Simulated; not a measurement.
# How fast states decay through Cd2I2BrF

A new crystal, Cd2I2BrF: structure, gap and complex bands. It is built by putting F for part of the Br in the CdIBr structure of space group R3m, with the volume rescaled by atomic radii. The parent structure comes from the Materials Project.

Main program and level: unnamed code; PBE DFT, plane waves, PAW files, in the first sound run; inputs show where later runs differ.

The structure was built from a prototype and need not be the compound's stable phase.

## Step 1: Starting point

It takes space group R3m (No. 160, trigonal). Conventional cell: a = 4.013 Å, b = 4.013 Å, c = 39.041 Å, α = 90.00°, β = 90.00°, γ = 120.00°. Nearest to Cd lie 3 F at 2.74 Å and 3 I at 2.86 Å. Cd has 3 Br at 2.73 Å and 3 I at 2.86 Å nearest. I has 3 Cd at 2.86 Å nearest. Nearest to I lie 3 Cd at 2.86 Å. Nearest to Br lie 3 Cd at 2.73 Å. F has 3 Cd at 2.74 Å nearest. It derives from CdIBr. F for part of the Br in the CdIBr structure of space group R3m. Farther neighbours and most contacts between anions are not listed.

## Step 2: Cell and atoms at rest

The substituted atoms don't fit the parent's cell, so cell and atoms relax together. A small smearing keeps the run stable in case the gap closes on the way.

File input.yaml:

```yaml
crystal:
  lattice:
    - [2.0063583629, 1.1583715409, 13.0135282979]
    - [-2.0063583629, 1.1583715409, 13.0135282979]
    - [0.0, -2.3167430818, 13.0135282979]
  atoms:
    - { symbol: Cd, position: [0.71197088, 0.71197088, 0.71197088] }
    - { symbol: Cd, position: [0.21185193, 0.21185193, 0.21185193] }
    - { symbol: I, position: [0.00233089, 0.00233089, 0.00233089] }
    - { symbol: I, position: [0.83550779, 0.83550779, 0.83550779] }
    - { symbol: Br, position: [0.58240135, 0.58240135, 0.58240135] }
    - { symbol: F, position: [0.41593715, 0.41593715, 0.41593715] }
kpoints:
  mp_grid: { grid: [6, 6, 6] }
scf:
  occupations: { method: gaussian, width: 0.03 }
hamiltonian:
  xc: pbe
output:
  forces: true
  stress: true
relax:
  f_tol: 0.02
  max_steps: 60
  cell: {}
```

Launch:

```bash
$ dft run input.yaml --threads 2 --pin off --max-ram 4096MiB --backend cpu --events-out ev --progress --plain --runs-dir out
```

Numbers of over 12 decimals in the logs are rounded to 6 here.

Log:

```text
basis.fft_grid_basis auto: the FFT boxes are laid along the combinations [[1, 0, -1], [0, 1, -1], [0, 0, 1]] of the cell's own vectors, 4.013, 4.013 and 13.218 Å long. The dense box has 27×27×90 points. Along the cell's own vectors, as sized, it would have 90×90×90, 11.11 times as many. Of the 6 symmetry operations that the crystal satisfies within crystal.symmetry.tolerance (time reversal apart; of a slab, those tha [...]
Engine: dft, aarch64-unknown-linux-gnu
Pseudopotentials: kind: paw
Pseudopotential: Cd, paw, valence charge 20, recommended cutoff 420 eV (normal), Cd.paw
Pseudopotential: I, paw, valence charge 17, recommended cutoff 420 eV (normal), I.paw
Pseudopotential: Br, paw, valence charge 7, recommended cutoff 420 eV (normal), Br.paw
Pseudopotential: F, paw, valence charge 7, recommended cutoff 420 eV (normal), F.paw
Functional definition: PBE
  parameter kappa = 0.804
  parameter beta = 0.066725
  exchange = pbe_x(kappa = kappa, mu = beta*pi^2/3)
  correlation = pbe_c(beta = beta)
Crystal: 6 atoms, lattice volume = 181.469 Å³
Basis set: ecut = 420 eV, 3571 PW (Γ), FFT grids on a1−a3, a2−a3, a3, exchange–correlation on 54×54×180 points (8 copies of the dense FFT grid, shifted against one another)
Bands: 53, of which v1, the nominal top of the filled ones, is band 44 counted from 1 (43 counted from 0)
Symmetry: 6 space group operations
Space group: R3m (ITA 160), of the structure as read, at distance tolerance 5.7e-5 Å
k-points: 32 of 216 (time reversal used)
Non-local potential: Cd, projectors of the file, l = 0: 3, l = 1: 2, l = 2: 2, l = 3: 1
Non-local potential: I, projectors of the file, l = 0: 2, l = 1: 2, l = 2: 2, l = 3: 2
Non-local potential: Br, projectors of the file, l = 0: 2, l = 1: 2, l = 2: 2
Non-local potential: F, projectors of the file, l = 0: 2, l = 1: 2, l = 2: 1
PAW form: soft (Blöchl's): semilocal exchange-correlation on the pseudo side does not see the compensation charge
PAW one-centre angular grid: Cd, 590 points (default); XC on 64 Gauss nodes
PAW one-centre angular grid: I, 590 points (default); XC on 64 Gauss nodes
PAW one-centre angular grid: Br, 110 points (default); XC on 64 Gauss nodes
PAW one-centre angular grid: F, 110 points (default); XC on 64 Gauss nodes
Initial density: superposition of atomic densities (neutral atoms: chi_scale 0, normalization atom), corrected by the library's trained network
Initial wavefunctions: pseudopotential atomic-orbital guess
Functional: x = pbe(κ = 0.804, μ = 0.219515), c = pbe(β = 0.066725)
SCF iter   1: F=—  HF=-35128.498035 eV  |F-HF|=—  |Δ(HF+E_count)|=         —  Δρ=1.67e-3  dr2=2.48e-2  ethr=1.77e-3  ⟨swp⟩=8.6  Hψ=7239  notcnv=0  defer=9
preconditioner: auto → Resta (q_TF=auto, 2.418 Å⁻¹)  ε∞=3.7  [insulator: Δε(μ)=1.640 eV  Ē_g=12.012 eV  σ=0.030 eV  W_gap=1.00  n_scr=46 (ndim 8)  ℏωp=19.9 eV  f_vac=0.185  D(μ)=0.00/eV (n_scr^D=0)  ε∞_Penn≈3.7]
SCF iter   2: F=—  HF=-35128.496130 eV  |F-HF|=—  |Δ(HF+E_count)|=   1.91e-3  Δρ=1.34e-3  dr2=8.17e-3  ethr=2.82e-5  ⟨swp⟩=2.3  Hψ=2932  notcnv=0  defer=150
SCF iter   3: F=—  HF=-35128.494390 eV  |F-HF|=—  |Δ(HF+E_count)|=   1.74e-3  Δρ=8.40e-4  dr2=3.51e-3  ethr=9.29e-6  ⟨swp⟩=2.0  Hψ=2487  notcnv=0  defer=150
SCF iter   4: F=—  HF=-35128.493455 eV  |F-HF|=—  |Δ(HF+E_count)|=   9.35e-4  Δρ=5.93e-4  dr2=8.79e-4  ethr=3.99e-6  ⟨swp⟩=2.0  Hψ=2511  notcnv=0  defer=150
SCF iter   5: F=—  HF=-35128.493249 eV  |F-HF|=—  |Δ(HF+E_count)|=   2.06e-4  Δρ=1.90e-4  dr2=1.33e-4  ethr=9.99e-7  ⟨swp⟩=2.0  Hψ=2403  notcnv=0  defer=150
SCF iter   6: F=—  HF=-35128.493239 eV  |F-HF|=—  |Δ(HF+E_count)|=   9.49e-6  Δρ=5.00e-5  dr2=8.50e-6  ethr=1.51e-7  ⟨swp⟩=2.0  Hψ=2226  notcnv=0  defer=148
SCF iter   7: F=—  HF=-35128.493276 eV  |F-HF|=—  |Δ(HF+E_count)|=   3.71e-5  Δρ=2.17e-5  dr2=1.04e-6  ethr=9.66e-9  ⟨swp⟩=2.9  Hψ=2985  notcnv=0  defer=147
SCF iter   8: F=—  HF=-35128.493277 eV  |F-HF|=—  |Δ(HF+E_count)|=   4.58e-7  Δρ=9.51e-6  dr2=1.55e-7  ethr=1.18e-9  ⟨swp⟩=2.0  Hψ=2797  notcnv=0  defer=147
SCF iter   9: F=-35128.493277 eV  HF=-35128.493277 eV  |F-HF|=6.69e-9  |Δ(HF+E_count)|=   4.97e-8  Δρ=2.33e-6  dr2=1.09e-8  ethr=1.14e-10  ⟨swp⟩=5.0  Hψ=5667  notcnv=0
SCF 1 converged in 9 iterations: F = -35128.493277 eV  dr2 = 1.09e-8
  greatest PAW one-centre occupation: 1.000 electrons in one spin orbital (limit 2), on the Cd atom at site 1 (counted from 0), in its partial waves of l = 0
relax step   1: F+E_penalty+E_count = -35128.49327701 eV  Δ(F+E_penalty+E_count) = +0.000e0 eV  max|allowed force component| = 1.825e0 eV/Å  Δτ_max = 0.0000 Å  P = +2.409 GPa  Ω = 181.469 Å³  (9 SCF iters, dr2 threshold 1.00e-7 eV, accepted)
Crystal: 6 atoms, lattice volume = 184.987 Å³
Basis set: ecut = 420 eV, 3625 PW (Γ), FFT grids on a1−a3, a2−a3, a3, exchange–correlation on 54×54×180 points (8 copies of the dense FFT grid, shifted against one another)
Initial density: handed on by an earlier stage of this run
Initial wavefunctions: those handed on with the density
iter 1 solved again at ethr=9.54e-4 eV; its pass at ethr=3.10e-3 eV (dr2=8.40e-1 eV) is discarded
SCF iter   1: F=—  HF=-35129.389604 eV  |F-HF|=—  |Δ(HF+E_count)|=         —  Δρ=2.32e-2  dr2=8.52e-1  ethr=9.54e-4  ⟨swp⟩=1.8  Hψ=8020  notcnv=0
preconditioner: auto → Resta (q_TF=auto, 2.411 Å⁻¹)  ε∞=3.7  [insulator: Δε(μ)=1.423 eV  Ē_g=11.921 eV  σ=0.030 eV  W_gap=1.00  n_scr=50 (ndim 8)  ℏωp=19.7 eV  f_vac=0.178  D(μ)=0.00/eV (n_scr^D=0)  ε∞_Penn≈3.7]
SCF iter   2: F=—  HF=-35129.122186 eV  |F-HF|=—  |Δ(HF+E_count)|=   2.67e-1  Δρ=9.57e-3  dr2=1.34e-1  ethr=9.54e-4  ⟨swp⟩=3.0  Hψ=2747  notcnv=0
SCF iter   3: F=—  HF=-35129.083648 eV  |F-HF|=—  |Δ(HF+E_count)|=   3.85e-2  Δρ=4.72e-3  dr2=2.80e-2  ethr=1.52e-4  ⟨swp⟩=3.0  Hψ=3033  notcnv=0  defer=154
SCF iter   4: F=—  HF=-35129.078616 eV  |F-HF|=—  |Δ(HF+E_count)|=   5.03e-3  Δρ=1.53e-3  dr2=3.16e-3  ethr=3.19e-5  ⟨swp⟩=2.0  Hψ=2504  notcnv=0  defer=154
SCF iter   5: F=—  HF=-35129.078507 eV  |F-HF|=—  |Δ(HF+E_count)|=   1.09e-4  Δρ=3.68e-4  dr2=5.09e-4  ethr=3.59e-6  ⟨swp⟩=2.0  Hψ=2599  notcnv=0  defer=154
SCF iter   6: F=—  HF=-35129.078559 eV  |F-HF|=—  |Δ(HF+E_count)|=   5.24e-5  Δρ=1.17e-4  dr2=6.85e-5  ethr=5.78e-7  ⟨swp⟩=2.0  Hψ=2084  notcnv=0  defer=154
SCF iter   7: F=—  HF=-35129.078580 eV  |F-HF|=—  |Δ(HF+E_count)|=   2.11e-5  Δρ=4.85e-5  dr2=6.51e-6  ethr=7.78e-8  ⟨swp⟩=2.0  Hψ=2432  notcnv=0  defer=154
SCF iter   8: F=—  HF=-35129.078582 eV  |F-HF|=—  |Δ(HF+E_count)|=   1.75e-6  Δρ=1.58e-5  dr2=6.67e-7  ethr=7.39e-9  ⟨swp⟩=2.0  Hψ=2690  notcnv=0  defer=154
[...]
SCF iter   6: F=—  HF=-35129.168278 eV  |F-HF|=—  |Δ(HF+E_count)|=   5.55e-5  Δρ=7.25e-5  dr2=1.77e-5  ethr=1.67e-7  ⟨swp⟩=2.0  Hψ=2344  notcnv=0  defer=59
SCF iter   7: F=—  HF=-35129.168289 eV  |F-HF|=—  |Δ(HF+E_count)|=   1.13e-5  Δρ=3.38e-5  dr2=2.03e-6  ethr=2.01e-8  ⟨swp⟩=2.0  Hψ=2279  notcnv=0  defer=59
SCF iter   8: F=-35129.168290 eV  HF=-35129.168290 eV  |F-HF|=2.66e-7  |Δ(HF+E_count)|=   7.16e-7  Δρ=7.69e-6  dr2=1.57e-7  ethr=6.82e-10  ⟨swp⟩=5.0  Hψ=5991  notcnv=0
SCF 3 converged in 8 iterations: F = -35129.168290 eV  dr2 = 1.57e-7
relax step   3: F+E_penalty+E_count = -35129.16828982 eV  Δ(F+E_penalty+E_count) = -8.971e-2 eV  max|allowed force component| = 5.633e-1 eV/Å  Δτ_max = 0.1582 Å  P = -0.059 GPa  Ω = 184.158 Å³  energy of the carried Pulay correction = -1.635e-3 eV  (8 SCF iters, dr2 threshold 6.00e-7 eV, accepted)
[...]
relax step   4: F+E_penalty+E_count = -35129.24481337 eV  Δ(F+E_penalty+E_count) = -7.652e-2 eV  max|allowed force component| = 1.277e-1 eV/Å  Δτ_max = 0.1940 Å  P = -0.027 GPa  Ω = 188.957 Å³  energy of the carried Pulay correction = -4.494e-3 eV  (8 SCF iters, dr2 threshold 6.00e-7 eV, accepted)
[...]
relax step   5: F+E_penalty+E_count = -35129.25163148 eV  Δ(F+E_penalty+E_count) = -6.818e-3 eV  max|allowed force component| = 6.723e-2 eV/Å  Δτ_max = 0.0569 Å  P = -0.068 GPa  Ω = 188.241 Å³  energy of the carried Pulay correction = -4.072e-3 eV  (8 SCF iters, dr2 threshold 6.00e-7 eV, accepted)
[...]
relax step   6: F+E_penalty+E_count = -35129.26589663 eV  Δ(F+E_penalty+E_count) = -1.427e-2 eV  max|allowed force component| = 6.039e-2 eV/Å  Δτ_max = 0.1936 Å  P = +0.025 GPa  Ω = 185.934 Å³  energy of the carried Pulay correction = -2.702e-3 eV  (9 SCF iters, dr2 threshold 2.82e-7 eV, accepted)
[...]
relax step   7: F+E_penalty+E_count = -35129.26677591 eV  Δ(F+E_penalty+E_count) = -8.793e-4 eV  max|allowed force component| = 4.278e-2 eV/Å  Δτ_max = 0.0334 Å  P = +0.011 GPa  Ω = 186.551 Å³  energy of the carried Pulay correction = -3.070e-3 eV  (7 SCF iters, dr2 threshold 2.28e-7 eV, accepted)
[...]
relax step   8: F+E_penalty+E_count = -35129.26649717 eV  Δ(F+E_penalty+E_count) = +2.787e-4 eV  max|allowed force component| = 4.404e-2 eV/Å  Δτ_max = 0.0112 Å  P = -0.027 GPa  Ω = 187.340 Å³  energy of the carried Pulay correction = -3.539e-3 eV  (7 SCF iters, dr2 threshold 1.14e-7 eV, accepted)
[...]
relax step   9: F+E_penalty+E_count = -35129.26704121 eV  Δ(F+E_penalty+E_count) = -5.440e-4 eV  max|allowed force component| = 4.360e-3 eV/Å  Δτ_max = 0.0076 Å  P = -0.007 GPa  Ω = 186.951 Å³  energy of the carried Pulay correction = -3.308e-3 eV  (6 SCF iters, dr2 threshold 1.21e-7 eV, accepted)
Basis set: ecut = 420 eV, 3625 PW (Γ), FFT grids on a1−a3, a2−a3, a3, exchange–correlation on 60×60×180 points (8 copies of the dense FFT grid, shifted against one another)
Initial wavefunctions: pseudopotential atomic-orbital guess (no wavefunctions were taken with the density)
iter 1 solved again at ethr=1.88e-6 eV; its pass at ethr=3.10e-3 eV (dr2=1.66e-3 eV) is discarded
SCF iter   1: F=—  HF=-35129.256420 eV  |F-HF|=—  |Δ(HF+E_count)|=         —  Δρ=5.17e-4  dr2=2.15e-5  ethr=1.88e-6  ⟨swp⟩=3.5  Hψ=11578  notcnv=0
preconditioner: auto → Resta (q_TF=auto, 2.406 Å⁻¹)  ε∞=3.7  [insulator: Δε(μ)=1.256 eV  Ē_g=11.914 eV  σ=0.030 eV  W_gap=1.00  n_scr=44 (ndim 8)  ℏωp=19.6 eV  f_vac=0.189  D(μ)=0.00/eV (n_scr^D=0)  ε∞_Penn≈3.7]
SCF iter   2: F=—  HF=-35129.266913 eV  |F-HF|=—  |Δ(HF+E_count)|=   1.05e-2  Δρ=2.59e-4  dr2=6.99e-6  ethr=2.45e-8  ⟨swp⟩=3.0  Hψ=3259  notcnv=0
SCF iter   3: F=—  HF=-35129.270514 eV  |F-HF|=—  |Δ(HF+E_count)|=   3.60e-3  Δρ=1.13e-4  dr2=1.16e-6  ethr=7.95e-9  ⟨swp⟩=2.6  Hψ=2719  notcnv=0
SCF iter   4: F=—  HF=-35129.271396 eV  |F-HF|=—  |Δ(HF+E_count)|=   8.82e-4  Δρ=7.44e-6  dr2=4.54e-8  ethr=1.32e-9  ⟨swp⟩=2.1  Hψ=2530  notcnv=0
SCF iter   5: F=—  HF=-35129.271399 eV  |F-HF|=—  |Δ(HF+E_count)|=   2.87e-6  Δρ=1.61e-6  dr2=8.83e-9  ethr=5.16e-11  ⟨swp⟩=2.2  Hψ=2512  notcnv=0
SCF iter   6: F=—  HF=-35129.271399 eV  |F-HF|=—  |Δ(HF+E_count)|=   2.02e-8  Δρ=5.91e-7  dr2=1.59e-9  ethr=1.00e-11  ⟨swp⟩=2.0  Hψ=2434  notcnv=0
SCF iter   7: F=—  HF=-35129.271399 eV  |F-HF|=—  |Δ(HF+E_count)|=   3.10e-9  Δρ=2.14e-7  dr2=1.53e-10  ethr=1.81e-12  ⟨swp⟩=2.0  Hψ=2468  notcnv=0
SCF iter   8: F=-35129.271399 eV  HF=-35129.271399 eV  |F-HF|=2.18e-11  |Δ(HF+E_count)|=  2.62e-10  Δρ=6.92e-8  dr2=1.23e-11  ethr=1.00e-12  ⟨swp⟩=5.0  Hψ=5837  notcnv=0
SCF 10 converged in 8 iterations: F = -35129.271399 eV  dr2 = 1.23e-11
relax step  10: F+E_penalty+E_count = -35129.27139870 eV  Δ(F+E_penalty+E_count) = -4.357e-3 eV  max|allowed force component| = 4.433e-3 eV/Å  Δτ_max = 0.0000 Å  P = +0.022 GPa  Ω = 186.951 Å³  stress off target by 3.43e-2 GPa  SCF on the basis re-selected at this cell (its energy is not comparable with the rows above)  (8 SCF iters)
basis re-selected at this cell: Δ(F+E_penalty+E_count) = -4.357e-3 eV, ΔP = +0.030 GPa vs the last step (what re-selecting the basis moved, of the pressure what is left beyond the Pulay correction that the steps carried, after the strain that the cell walked since its last selection, with what the two solves' SCF thresholds leave and, on support functions, any second-order correction that the steps lacked; it is no measure of the basis error at this ecutwfc). The dense FFT grid was sized anew with the basis: this SCF ran on 30×30×90 points, the steps before it on 27×27×90, so part of this shift can come from that change (see relax.cell in the input reference). [rest of the remark cut]
SCF converged after 8 iterations
Free energy (F): -35129.271399 eV
Harris-Foulkes:  -35129.271399 eV  (|F-HF|=2.18e-11)
Internal energy: -35129.271399 eV  (E = F + TS)
E sigma→0 (E₀):  -35129.271399 eV
Fermi energy:    6.094618 eV
--- Per-component energies (eV) ---
  E_band       = -1901.751676
  E_kinetic    = 1723.584848
  E_local      = -16224.967471  (includes V_loc(G=0)·N_el)
  E_nonlocal   = 31.840184
  E_hartree    = 7732.760325
  E_xc         = -950.969023
  E_vxc        = -902.288818  (∫ρ·V_xc dr)
  E_paw        = -20248.855812  (= ΣΔE_a)
  E_vpaw       = -1995.443196  (= ΣTr[D̂ρ^β])
  E_aug_tail   = 0.002106  (compensation charges beyond the density's cutoff)
  E_ewald      = -7192.666556
  E_smearing   = -0.000000  (= −TS)
  E_closure    = 0.000000  (closes the sum)
  Σ components = -35129.271399   (vs F -35129.271399, Δ=0.00e0)
--- Forces (eV/Å), atoms counted from 1 ---
  atom   1  Cd     0.00000000     0.00000000     0.00376088
  atom   2  Cd     0.00000000    -0.00000000    -0.00443283
  atom   3  I      0.00000000     0.00000000    -0.00096758
  atom   4  I      0.00000000    -0.00000000     0.00075996
  atom   5  Br    -0.00000000     0.00000000     0.00259627
  atom   6  F      0.00000000    -0.00000000    -0.00171741
  max |Σ_I F_I| component: 7.14e-7 eV/Å
--- Stress (GPa, compression-positive) ---
        0.034274       0.000000      -0.000000
        0.000000       0.034274       0.000000
       -0.000000       0.000000      -0.002002
  P = ⅓ Tr σ = 0.0222 GPa (0.222 kbar)
--- Relaxed structure (9 steps of the walk, 9 accepted, 1 SCFs on fresh bases) ---
  F+E_penalty+E_count = -35129.27139870 eV   max|allowed force component| = 4.433e-3 eV/Å   (the final SCF, on the basis selected at the relaxed cell)
  cell:  # Å, volume = 186.9513 Å³
    - [2.058056, 1.188219, 12.741583]
    - [-2.058056, 1.188219, 12.741583]
    - [0, -2.376438, 12.741583]
  atoms:
    - { symbol: Cd, position: [0.729890, 0.729890, 0.729890] }
    - { symbol: Cd, position: [0.201082, 0.201082, 0.201082] }
    - { symbol: I, position: [0.017164, 0.017164, 0.017164] }
    - { symbol: I, position: [0.820654, 0.820654, 0.820654] }
    - { symbol: Br, position: [0.574733, 0.574733, 0.574733] }
    - { symbol: F, position: [0.416478, 0.416478, 0.416478] }
```

The job ended after 94 s (2 threads of Arm Neoverse V2, shared host; peak memory 0.58 GiB; 3.1 min of CPU time).

Step by step:

```csv
step,energy less that of the first step (eV),largest force component (eV/Å),pressure (GPa),volume (Å³)
1,0.0000,1.8252,2.41,181.47
2,-0.5853,0.7768,0.26,184.99
3,-0.6750,0.5633,-0.06,184.16
4,-0.7515,0.1277,-0.03,188.96
5,-0.7584,0.0672,-0.07,188.24
6,-0.7726,0.0604,0.03,185.93
7,-0.7735,0.0428,0.01,186.55
8,-0.7732,0.0440,-0.03,187.34
9,-0.7738,0.0044,-0.01,186.95
10*,-0.7781,0.0044,0.02,186.95
```

Relaxation steps marked * repeat the geometry before them on a plane-wave basis chosen anew for their cell, so energy and pressure can jump there.

The run keeps the 6 symmetry operations that it works with, so distortions that break them were not tested.

```csv
"conventional cell, symmetrised",before,after,change
a (Å),4.013,4.116,+2.6 %
b (Å),4.013,4.116,+2.6 %
c (Å),39.041,38.225,-2.1 %
volume (Å³/atom),30.24,31.16,+3.0 %
```

The atoms that moved most (Å, as changes of fractional coordinates times the final cell):

```csv
atom,dx,dy,dz,length
Cd1,0.000,0.000,0.685,0.685
I4,0.000,0.000,-0.568,0.568
I3,0.000,0.000,0.567,0.567
Cd2,0.000,0.000,-0.412,0.412
Br5,0.000,0.000,-0.293,0.293
F6,0.000,0.000,0.021,0.021
```

The relaxed structure:

```xyz
6
Lattice="2.0581 1.1882 12.7416 -2.0581 1.1882 12.7416 0.0000 -2.3764 12.7416" Properties=species:S:1:pos:R:3 pbc="T T T"
Cd    0.0000    0.0000   27.8999
Cd    0.0000    0.0000    7.6863
I     0.0000    0.0000    0.6561
I     0.0000    0.0000   31.3693
Br    0.0000    0.0000   21.9690
F     0.0000    0.0000   15.9198
```

This step gave:

| Quantity | Value |
| --- | --- |
| free energy | -35129.2714 eV |
| Fermi energy | 6.095 eV |
| pressure | 0.02218 GPa |

The largest force component on a free atom ends at 0.0044 eV/Å.

[end of part 1 of 3]

[Logs are printed without paths, hosts, clocks, repeated set-up lines and the standing remarks that a program may print on its own settings, such as how far it seeks lower states.]

[Hosts, paths, dates, database ids (printed as entryN), source tags and the programs' standing remarks are cut or masked in the printed files.]

[New means built here by substitution; the compound itself may be known and measured.]
